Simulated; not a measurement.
**What other settings do to the phonons of Ti2CF2 monolayer**

Aim: a phonon run on Ti2CF2 monolayer at the usual settings, then tests of other inputs against it.

Method: DFT PBEsol, scalar-relativistic, plane waves, PAW.

## Step 1: Starting point

The cell holds 5 atoms: 1 C, 2 Ti and 2 F. Cell: a = 3.017 Å, b = 3.017 Å, c = 33.200 Å, α = 90.0°, β = 90.0°, γ = 120.0°. Vacuum lies along c.

## Step 2: Modes at Γ

The cell comes from relaxations at this level that are not shown. The zone centre comes first: it holds the modes that light can see, as far as symmetry allows. No field response is asked, since the mesh shows no gap.

input.yaml

```yaml
crystal:
  lattice:
    - [3.0169421057, 0.0, 0.0]
    - [-1.5084710529, 2.6127485053, 0.0]
    - [0.0, 0.0, 33.2]
  atoms:
    - { symbol: C, position: [0.0, 0.0, 0.3012048193] }
    - { symbol: Ti, position: [0.3333333333, 0.6666666667, 0.3353032355] }
    - { symbol: Ti, position: [0.6666666667, 0.3333333333, 0.267106403] }
    - { symbol: F, position: [0.6666666667, 0.3333333333, 0.3725686322] }
    - { symbol: F, position: [0.3333333333, 0.6666666667, 0.2298410063] }
  periodic: [true, true, false]
kpoints:
  mp_grid: { grid: [18, 18, 1] }
hamiltonian:
  xc: pbesol
scf:
  occupations: { method: methfessel_paxton, width: 0.15 }
output:
  eigenvalues: true
phonons:
  method: dfpt
```

Run with:

```bash
$ dft run input.yaml --threads 8 --pin off --max-ram 14336MiB --backend cpu --events-out ev --progress --plain --runs-dir out
```

Numbers of over 12 decimals in the logs are rounded to 6 here.

The log of the run:

```text
Warning: crystal.symmetry: narrowed to the stabiliser of the run's FFT grids — unitary ops 12 → 6. A phonons.method: dfpt run fills in the rows of the dynamical matrix that it does not solve by its symmetry operations, which is exact only for operations that map its FFT grids onto themselves: filled in by any other, the frequencies could depend on the order in which like atoms are typed, or, by more than the grids' own error, on where the crystal sits among the grids' points. Excluded: 6 operations. The run can therefore solve more perturbations, solve them on more k-points, or both, and cost more. [rest of the remark cut]
Engine: dft, aarch64-unknown-linux-gnu
Pseudopotentials: kind: paw
Pseudopotential: C, paw, valence charge 4, recommended cutoff 420 eV (normal), C.paw
Pseudopotential: Ti, paw, valence charge 12, recommended cutoff 420 eV (normal), Ti.paw
Pseudopotential: F, paw, valence charge 7, recommended cutoff 420 eV (normal), F.paw
Functional definition: PBEsol
  exchange = pbesol_x
  correlation = pbesol_c
Crystal: 5 atoms, lattice volume = 261.699 Å³
Basis set: ecut = 420 eV, 5031 PW (Γ), exchange–correlation on 48×48×450 points (8 copies of the dense FFT grid, shifted against one another)
Bands: 26, of which v1, the nominal top of the filled ones, is band 21 counted from 1 (20 counted from 0)
Symmetry: 12 space group operations
k-points: 91 of 324 (irreducible under 2 space group operations, time reversal used)
Non-local potential: C, projectors of the file, l = 0: 2, l = 1: 2, l = 2: 1
Non-local potential: Ti, projectors of the file, l = 0: 3, l = 1: 2, l = 2: 3, l = 3: 1
Non-local potential: F, projectors of the file, l = 0: 2, l = 1: 2, l = 2: 1
PAW form: soft (Blöchl's): semilocal exchange-correlation on the pseudo side does not see the compensation charge
PAW frozen core: C, regenerated for the run's functional, and the local potential with it (the file was generated under x = pbe(κ = 0.804, μ = 0.219515), c = pbe(β = 0.066725))
PAW frozen core: Ti, regenerated for the run's functional, and the local potential with it (the file was generated under x = pbe(κ = 0.804, μ = 0.219515), c = pbe(β = 0.066725))
PAW frozen core: F, regenerated for the run's functional, and the local potential with it (the file was generated under x = pbe(κ = 0.804, μ = 0.219515), c = pbe(β = 0.066725))
PAW one-centre angular grid: C, 110 points (default); XC on 64 Gauss nodes
PAW one-centre angular grid: Ti, 590 points (default); XC on 64 Gauss nodes
PAW one-centre angular grid: F, 110 points (default); XC on 64 Gauss nodes
Initial density: superposition of atomic densities (neutral atoms: chi_scale 0, normalization atom), corrected by the library's trained network
Initial wavefunctions: pseudopotential atomic-orbital guess
Functional: x = pbesol(κ = 0.804, μ = 0.123457), c = pbesol(β = 0.046)
SCF iter   1: F=—  HF=-6801.090126 eV  |F-HF|=—  |Δ(HF+E_count)|=         —  Δρ=6.47e-3  dr2=9.59e-2  ethr=1.77e-3  ⟨swp⟩=9.2  Hψ=14615  notcnv=0
preconditioner: auto → LDOS  [metal: Δε(μ)=0.034 eV  Ē_g=7.476 eV  σ=0.150 eV  W_gap=0.19  n_scr=20 (ndim 8)  ℏωp=10.8 eV  f_vac=0.779  D(μ)=1.65/eV (n_scr^D=10)  β→1.0]
SCF iter   2: F=—  HF=-6801.090656 eV  |F-HF|=—  |Δ(HF+E_count)|=   5.30e-4  S|Δr|=    0.00e0  Δρ=7.06e-3  dr2=8.47e-2  ethr=2.28e-4  ⟨swp⟩=3.3  Hψ=6168  notcnv=0  defer=45
SCF iter   3: F=—  HF=-6801.068696 eV  |F-HF|=—  |Δ(HF+E_count)|=   2.20e-2  S|Δr|=    0.00e0  Δρ=8.09e-4  dr2=1.47e-3  ethr=2.02e-4  ⟨swp⟩=2.1  Hψ=3547  notcnv=0  defer=45
SCF iter   4: F=—  HF=-6801.068233 eV  |F-HF|=—  |Δ(HF+E_count)|=   4.63e-4  S|Δr|=    0.00e0  Δρ=2.15e-4  dr2=1.33e-4  ethr=3.49e-6  ⟨swp⟩=4.1  Hψ=6333  notcnv=0  defer=37
SCF iter   5: F=—  HF=-6801.068241 eV  |F-HF|=—  |Δ(HF+E_count)|=   8.27e-6  S|Δr|=    0.00e0  Δρ=7.37e-5  dr2=8.03e-6  ethr=3.17e-7  ⟨swp⟩=2.8  Hψ=4144  notcnv=0  defer=37
SCF iter   6: F=—  HF=-6801.068249 eV  |F-HF|=—  |Δ(HF+E_count)|=   7.47e-6  S|Δr|=    0.00e0  Δρ=1.63e-5  dr2=4.25e-7  ethr=1.91e-8  ⟨swp⟩=3.2  Hψ=5189  notcnv=0  defer=37
SCF iter   7: F=—  HF=-6801.068243 eV  |F-HF|=—  |Δ(HF+E_count)|=   6.24e-6  S|Δr|=    0.00e0  Δρ=3.45e-6  dr2=2.15e-8  ethr=1.01e-9  ⟨swp⟩=3.5  Hψ=5397  notcnv=0  defer=36
SCF iter   8: F=—  HF=-6801.068243 eV  |F-HF|=—  |Δ(HF+E_count)|=   1.71e-7  S|Δr|=    0.00e0  Δρ=9.44e-7  dr2=1.19e-9  ethr=5.11e-11  ⟨swp⟩=3.5  Hψ=5157  notcnv=0  defer=37
SCF iter   9: F=—  HF=-6801.068243 eV  |F-HF|=—  |Δ(HF+E_count)|=   3.73e-8  S|Δr|=    0.00e0  Δρ=1.67e-7  dr2=5.08e-11  ethr=2.82e-12  ⟨swp⟩=3.2  Hψ=5297  notcnv=0  defer=37
SCF iter  10: F=-6801.068243 eV  HF=-6801.068243 eV  |F-HF|=5.82e-11  |Δ(HF+E_count)|=  3.39e-10  S|Δr|=    0.00e0  Δρ=2.27e-8  dr2=8.84e-13  ethr=1.00e-12  ⟨swp⟩=16.4  Hψ=18699  notcnv=0
SCF 1 converged in 10 iterations: F = -6801.068243 eV  dr2 = 8.84e-13
  greatest PAW one-centre occupation: 0.999 electrons in one spin orbital (limit 2), on the Ti atom at site 2 (counted from 0), in its partial waves of l = 0
DFPT response loops at Γ: preconditioner auto → none (partly filled bands, converged f_vac=0.781); β = 0.50; Broyden in place of MSR1
SCF converged after 10 iterations
Stability not checked: this state was not tested for a lower state beside it, because cold or Methfessel-Paxton smearing, or corrected tetrahedra, fill the levels in a way that the test cannot read (fill_not_monotonic; see scf.lower_state_search)
Free energy (F): -6801.068243 eV
Harris-Foulkes:  -6801.068243 eV  (|F-HF|=5.82e-11)
Internal energy: -6801.068339 eV  (E = F + TS)
E sigma→0 (E₀):  -6801.068267 eV
Entropy (-TS):   0.000096 eV (0.019 meV/atom)
Fermi energy:    -4.690461 eV
--- Per-component energies (eV) ---
  E_band       = -1060.749241
  E_kinetic    = 1051.689353
  E_local      = -131852.401707  (includes V_loc(G=0)·N_el)
  E_nonlocal   = 190.510981
  E_hartree    = 65268.316336
  E_xc         = -401.801815
  E_vxc        = -509.763977  (∫ρ·V_xc dr)
  E_paw        = -2526.358204  (= ΣΔE_a)
  E_vpaw       = -477.420888  (= ΣTr[D̂ρ^β])
  E_aug_tail   = 0.004198  (compensation charges beyond the density's cutoff)
  E_ewald      = 61468.587764
  E_core_change = 0.384754  (= ΣΔE_core)
  E_smearing   = 0.000096  (= −TS)
  E_closure    = 0.000000  (closes the sum)
  Σ components = -6801.068243   (vs F -6801.068243, Δ=0.00e0)
--- Band table (eV; the first three rows and the last of 91) ---
  k-point 0: bands = [... 17 lower, -8.5867, -7.3607, -7.3607, -4.7352, -4.7352, -4.4726, -3.0343, -3.0343, ... 1 higher]
  k-point 1: bands = [... 17 lower, -8.5624, -7.4828, -7.3872, -4.7925, -4.6764, -4.4389, -3.0726, -3.0311, ... 1 higher]
  k-point 2: bands = [... 17 lower, -8.5074, -7.7951, -7.4540, -4.9834, -4.5102, -4.3122, -3.1299, -3.0208, ... 1 higher]
  k-point 90: bands = [... 17 lower, -9.2627, -8.6542, -8.2566, -4.8444, -4.2616, -2.9442, -2.6656, -2.6252, ... 1 higher]
--- Phonons (Γ-DFPT): 10 representative perturbations + reference, on 91 of 324 k-points (Σ response iterations 50) ---
  ASR residual: 3.166e-5 → 0.000e0 eV/Å²; symmetrization residual: 1.051e-5 eV/Å²
  The last average, over the group as it would stand without the narrowing to the FFT grids, took up to 3.459e-6 eV/Å² of the zone centre's force constants
  ASR residual per site (eV/Å²): 3.17e-5 2.67e-5 2.50e-5 5.61e-6 7.06e-6
  Γ frequencies (cm⁻¹): 0.00 0.00 0.00 201.46 201.46 274.92 274.92 275.87 275.87 291.92 471.71 517.06 698.44 705.28 705.28
  non-analytic LO–TO correction: not included (Born effective charges unavailable; polar crystals: no LO–TO splitting at Γ)
```

Wall time 96 s (8 threads of Arm Neoverse V2, shared host); peak memory 2.5 GiB.

This run has no spin polarisation, although Ti can carry a moment.

This step gave:

```yaml
gap_on_the_k_mesh: 0 eV
sum_rule_residual_before_enforcement: 3.17e-5 eV/Å²
point_group: -3m
area_per_atom: 1.577 Å²
highest_optical_mode_at_the_zone_centre_no_lo_to_term: 705.3 cm⁻¹
lowest_optical_zone_centre_mode: 201.5 cm⁻¹
```

Patterns of degenerate modes are one choice out of their space. The modes at Γ (shares of kinetic energy by element, %):

| mode | frequency (cm⁻¹) | symmetry | C % | Ti % | F % |
| --- | --- | --- | --- | --- | --- |
| 1 | 0.0 | acoustic | 8 | 66 | 26 |
| 2 | 0.0 | acoustic | 8 | 66 | 26 |
| 3 | 0.0 | acoustic | 8 | 66 | 26 |
| 4 | 201.5 | Eg | 0 | 40 | 60 |
| 5 | 201.5 | Eg | 0 | 40 | 60 |
| 6 | 274.9 | Eu | 2 | 24 | 74 |
| 7 | 274.9 | Eu | 2 | 24 | 74 |
| 8 | 275.9 | Eg | 0 | 60 | 40 |
| 9 | 275.9 | Eg | 0 | 60 | 40 |
| 10 | 291.9 | A1g | 0 | 43 | 57 |
| 11 | 471.7 | A2u | 5 | 22 | 74 |
| 12 | 517.1 | A1g | 0 | 57 | 43 |
| 13 | 698.4 | A2u | 87 | 13 | 0 |
| 14 | 705.3 | Eu | 90 | 10 | 0 |
| 15 | 705.3 | Eu | 90 | 10 | 0 |

Displacements in mode 5 (201.5 cm⁻¹), the largest set to 1:
```
C1   0.00  0.00  0.00
Ti2  0.38 -0.52  0.00
Ti3 -0.38  0.52  0.00
F4   0.73 -1.00  0.00
F5  -0.73  1.00  0.00
```

Displacements in mode 10 (291.9 cm⁻¹), the largest set to 1:
```
C1   0.00  0.00  0.00
Ti2  0.00  0.00  0.55
Ti3  0.00  0.00 -0.55
F4   0.00  0.00  1.00
F5   0.00  0.00 -1.00
```

Before it was imposed, the acoustic sum rule was missed by 3.2e-5 eV/Å². Small misses are needed for a sound result but don't prove that mesh and cutoff are converged. The lowest optical mode is real, 201 cm⁻¹.

## Step 3: Response at finite wavevector

Stability and thermal properties need the whole zone. Linear response on a 4×4×1 q mesh gives force constants as far as a supercell of that size would.

Changes to input.yaml since step 2:

```diff
@@ -13,3 +13,3 @@
 kpoints:
-  mp_grid: { grid: [18, 18, 1] }
+  mp_grid: { grid: [20, 20, 1] }
 hamiltonian:
@@ -22 +22,10 @@
   method: dfpt
+  qmesh: [4, 4, 1]
+  temperatures: { t_max: 1000, t_step: 50 }
+  qpath:
+    path:
+      - [0.0, 0.0, 0.0]
+      - [0.5, 0.0, 0.0]
+      - [0.33333333, 0.33333333, 0.0]
+      - [0.0, 0.0, 0.0]
+    npoints: 10
```

The log of the run:

```text
[...]
Crystal: 5 atoms, lattice volume = 261.699 Å³
Basis set: ecut = 420 eV, 5031 PW (Γ), exchange–correlation on 48×48×450 points (8 copies of the dense FFT grid, shifted against one another)
Bands: 26, of which v1, the nominal top of the filled ones, is band 21 counted from 1 (20 counted from 0)
Symmetry: 12 space group operations
k-points: 44 of 400 (irreducible under 6 space group operations, time reversal used)
[...]
SCF iter   1: F=—  HF=-6801.087873 eV  |F-HF|=—  |Δ(HF+E_count)|=         —  Δρ=6.48e-3  dr2=9.67e-2  ethr=1.77e-3  ⟨swp⟩=9.3  Hψ=7133  notcnv=0
[...]
SCF iter  10: F=-6801.065842 eV  HF=-6801.065842 eV  |F-HF|=1.64e-11  |Δ(HF+E_count)|=  5.11e-10  S|Δr|=    0.00e0  Δρ=1.71e-8  dr2=5.68e-13  ethr=1.00e-12  ⟨swp⟩=15.1  Hψ=8402  notcnv=0
SCF 1 converged in 10 iterations: F = -6801.065842 eV  dr2 = 5.68e-13
[...]
phonons: the bands overlap, so this run is a metal and interpolates without the dipole-dipole term. If the crystal is really an insulator or semiconductor, its LO-TO splitting is missing
NSCF: frozen V_eff on 44 k-points
[...]
DFPT response loops at q = (0, 0, 0) (fractional): preconditioner auto → none (partly filled bands, converged f_vac=0.781); β = 0.50; Broyden in place of MSR1
[...]
SCF converged after 10 iterations
[...]
Free energy (F): -6801.065842 eV
[...]
Internal energy: -6801.062221 eV  (E = F + TS)
E sigma→0 (E₀):  -6801.064937 eV
Entropy (-TS):   -0.003620 eV (-0.724 meV/atom)
Fermi energy:    -4.680576 eV
[...]
--- Band table (eV; the first three rows and the last of 44) ---
  k-point 0: bands = [... 17 lower, -8.5861, -7.3598, -7.3598, -4.7329, -4.7329, -4.4707, -3.0319, -3.0319, ... 1 higher]
  k-point 1: bands = [... 17 lower, -8.5662, -7.4595, -7.3814, -4.7785, -4.6851, -4.4443, -3.0641, -3.0299, ... 1 higher]
  k-point 2: bands = [... 17 lower, -8.5187, -7.7218, -7.4377, -4.9336, -4.5486, -4.3426, -3.1184, -3.0100, ... 1 higher]
  k-point 43: bands = [... 17 lower, -9.2384, -9.0848, -8.2068, -4.3388, -3.7341, -3.4616, -2.6802, -2.5627, ... 1 higher]
--- Phonons (Γ-DFPT): 10 representative perturbations + reference (Σ response iterations 46) ---
  ASR residual: 2.588e-5 → 0.000e0 eV/Å²; symmetrization residual: 4.233e-6 eV/Å²
[...]
ASR residual per site (eV/Å²): 2.59e-5 1.48e-6 1.90e-6 1.09e-5 7.16e-6
[...]
--- Phonons (arbitrary-q DFPT): 4 irreducible q on the 4×4×1 mesh ---
  q = [0.0000, 0.0000, 0.0000] (star 1, of the zone-centre solve; hermiticity 3.18e-7, symmetrization 4.17e-11, taken by the last average 8.36e-8): -0.00 -0.00 0.00 201.09 201.09 268.87 268.87 275.19 275.19 291.71 471.88 522.56 699.51 706.15 706.15
  q = [0.0000, 0.2500, 0.0000] (star 6, 15 solved perturbations on 210 of 400 k-point pairs; hermiticity 4.58e-7, symmetrization 1.56e-10, taken by the last average 7.28e-7): 116.28 144.42 218.33 221.96 254.13 257.53 262.47 282.27 306.63 337.44 434.90 445.97 676.91 702.65 704.58
[...]
q = [0.2500, 0.2500, 0.0000] (star 6, 10 solved perturbations in 3050 linear systems a pass and spin channel, the states on 400 of 400 k-point pairs; hermiticity 3.56e-7, symmetrization 1.13e-10, taken by the last average 2.34e-7): 209.61 239.27 241.65 244.31 258.02 259.65 276.69 282.13 303.47 330.75 385.67 401.79 659.72 688.77 693.41
  sum rule: each row above includes the acoustic sum rule's correction from the zone centre's row sums; it moved no ω² by more than (0.77 cm⁻¹)²
  mesh force constants: q→R imaginary residual 3.39e-18; ASR residual 2.588e-5 → 0.000e0 eV/Å²; symmetrization residual 1.421e-14 eV/Å²
  interpolated dispersion: 31 rows × 15 modes
  density of states and harmonic sums: on the 24×24×1 q-mesh, interpolated from the force constants of a 4×4×1 supercell (no non-analytic term)
  largest difference from the sums on the solved wave vectors: F 4.51e-2 eV, S 5.99e-5 and C_V 1.48e-5 eV/K
  zero-point energy: 0.334996 eV/cell   skipped modes (ω ≤ 0): 4, of them read as no rigid motion or as one in doubt: 1 (1.042e-2 modes/cell left out, lowest -3.20 cm⁻¹)   left out of the sums: 1.04e-3 of the cell's modes: C_V's classical limit lies that fraction below 3 k_B per atom; for a crystal, a wire or a layer, F and S can be off by more, and a phonons.interpolated_qmesh denser along its periods is the remedy for the sampling
```

Elapsed: 12 min, on 8 threads; peak memory 5.5 GiB.

This step gave:

```yaml
sum_rule_residual_before_enforcement: 2.59e-5 eV/Å²
lowest_frequency_on_the_path: 0 cm⁻¹
highest_frequency_on_the_path_or_at_a_solved_wavevector: 707.1 cm⁻¹
mean_frequency: 360.6 cm⁻¹
highest_optical_mode_at_the_zone_centre_no_lo_to_term: 706.1 cm⁻¹
lowest_optical_zone_centre_mode: 201.1 cm⁻¹
lowest_mode_on_the_q_mesh_acoustic_modes_at_gamma_apart: 116.3 cm⁻¹
zero_point_energy_per_atom: 67 meV
heat_capacity_at_300_k: 19.23 J/(mol atoms K)
vibrational_entropy_at_300_k: 17.61 J/(mol atoms K)
edges_of_the_widest_gap_between_branches_on_path_and_mesh: 522.6, 656.3 cm⁻¹
```

Frequencies (cm⁻¹) solved at each irreducible wavevector; negative means imaginary. Frequencies by wavevector, by row:

| q in reciprocal lattice units | star | mode 1 | mode 2 | mode 3 | mode 4 | mode 13 | mode 14 | mode 15 |
| --- | --- | --- | --- | --- | --- | --- | --- | --- |
| 0 0 0 | 1 | 0 | 0 | 0 | 201.1 | 699.5 | 706.1 | 706.1 |
| 0 0.25 0 | 6 | 116.3 | 144.4 | 218.3 | 222 | 676.9 | 702.6 | 704.6 |
| 0 -0.5 0 | 3 | 224.1 | 228.6 | 234 | 234 | 659.3 | 698.3 | 700.1 |
| 0.25 0.25 0 | 6 | 209.6 | 239.3 | 241.7 | 244.3 | 659.7 | 688.8 | 693.4 |

Symmetry leaves 4 wavevectors to solve. The lowest mode among them, the acoustic zeros apart, lies at q = (0, 0.25, 0) and is real, 116 cm⁻¹.

(Continued in part 2 of 3.)

[Logs are printed without paths, hosts, clocks, repeated set-up lines and the standing remarks that a program may print on its own settings, such as how far it seeks lower states.]

[Hosts, paths, dates, database ids (printed as entryN), source tags and the programs' standing remarks are cut or masked in the printed files.]
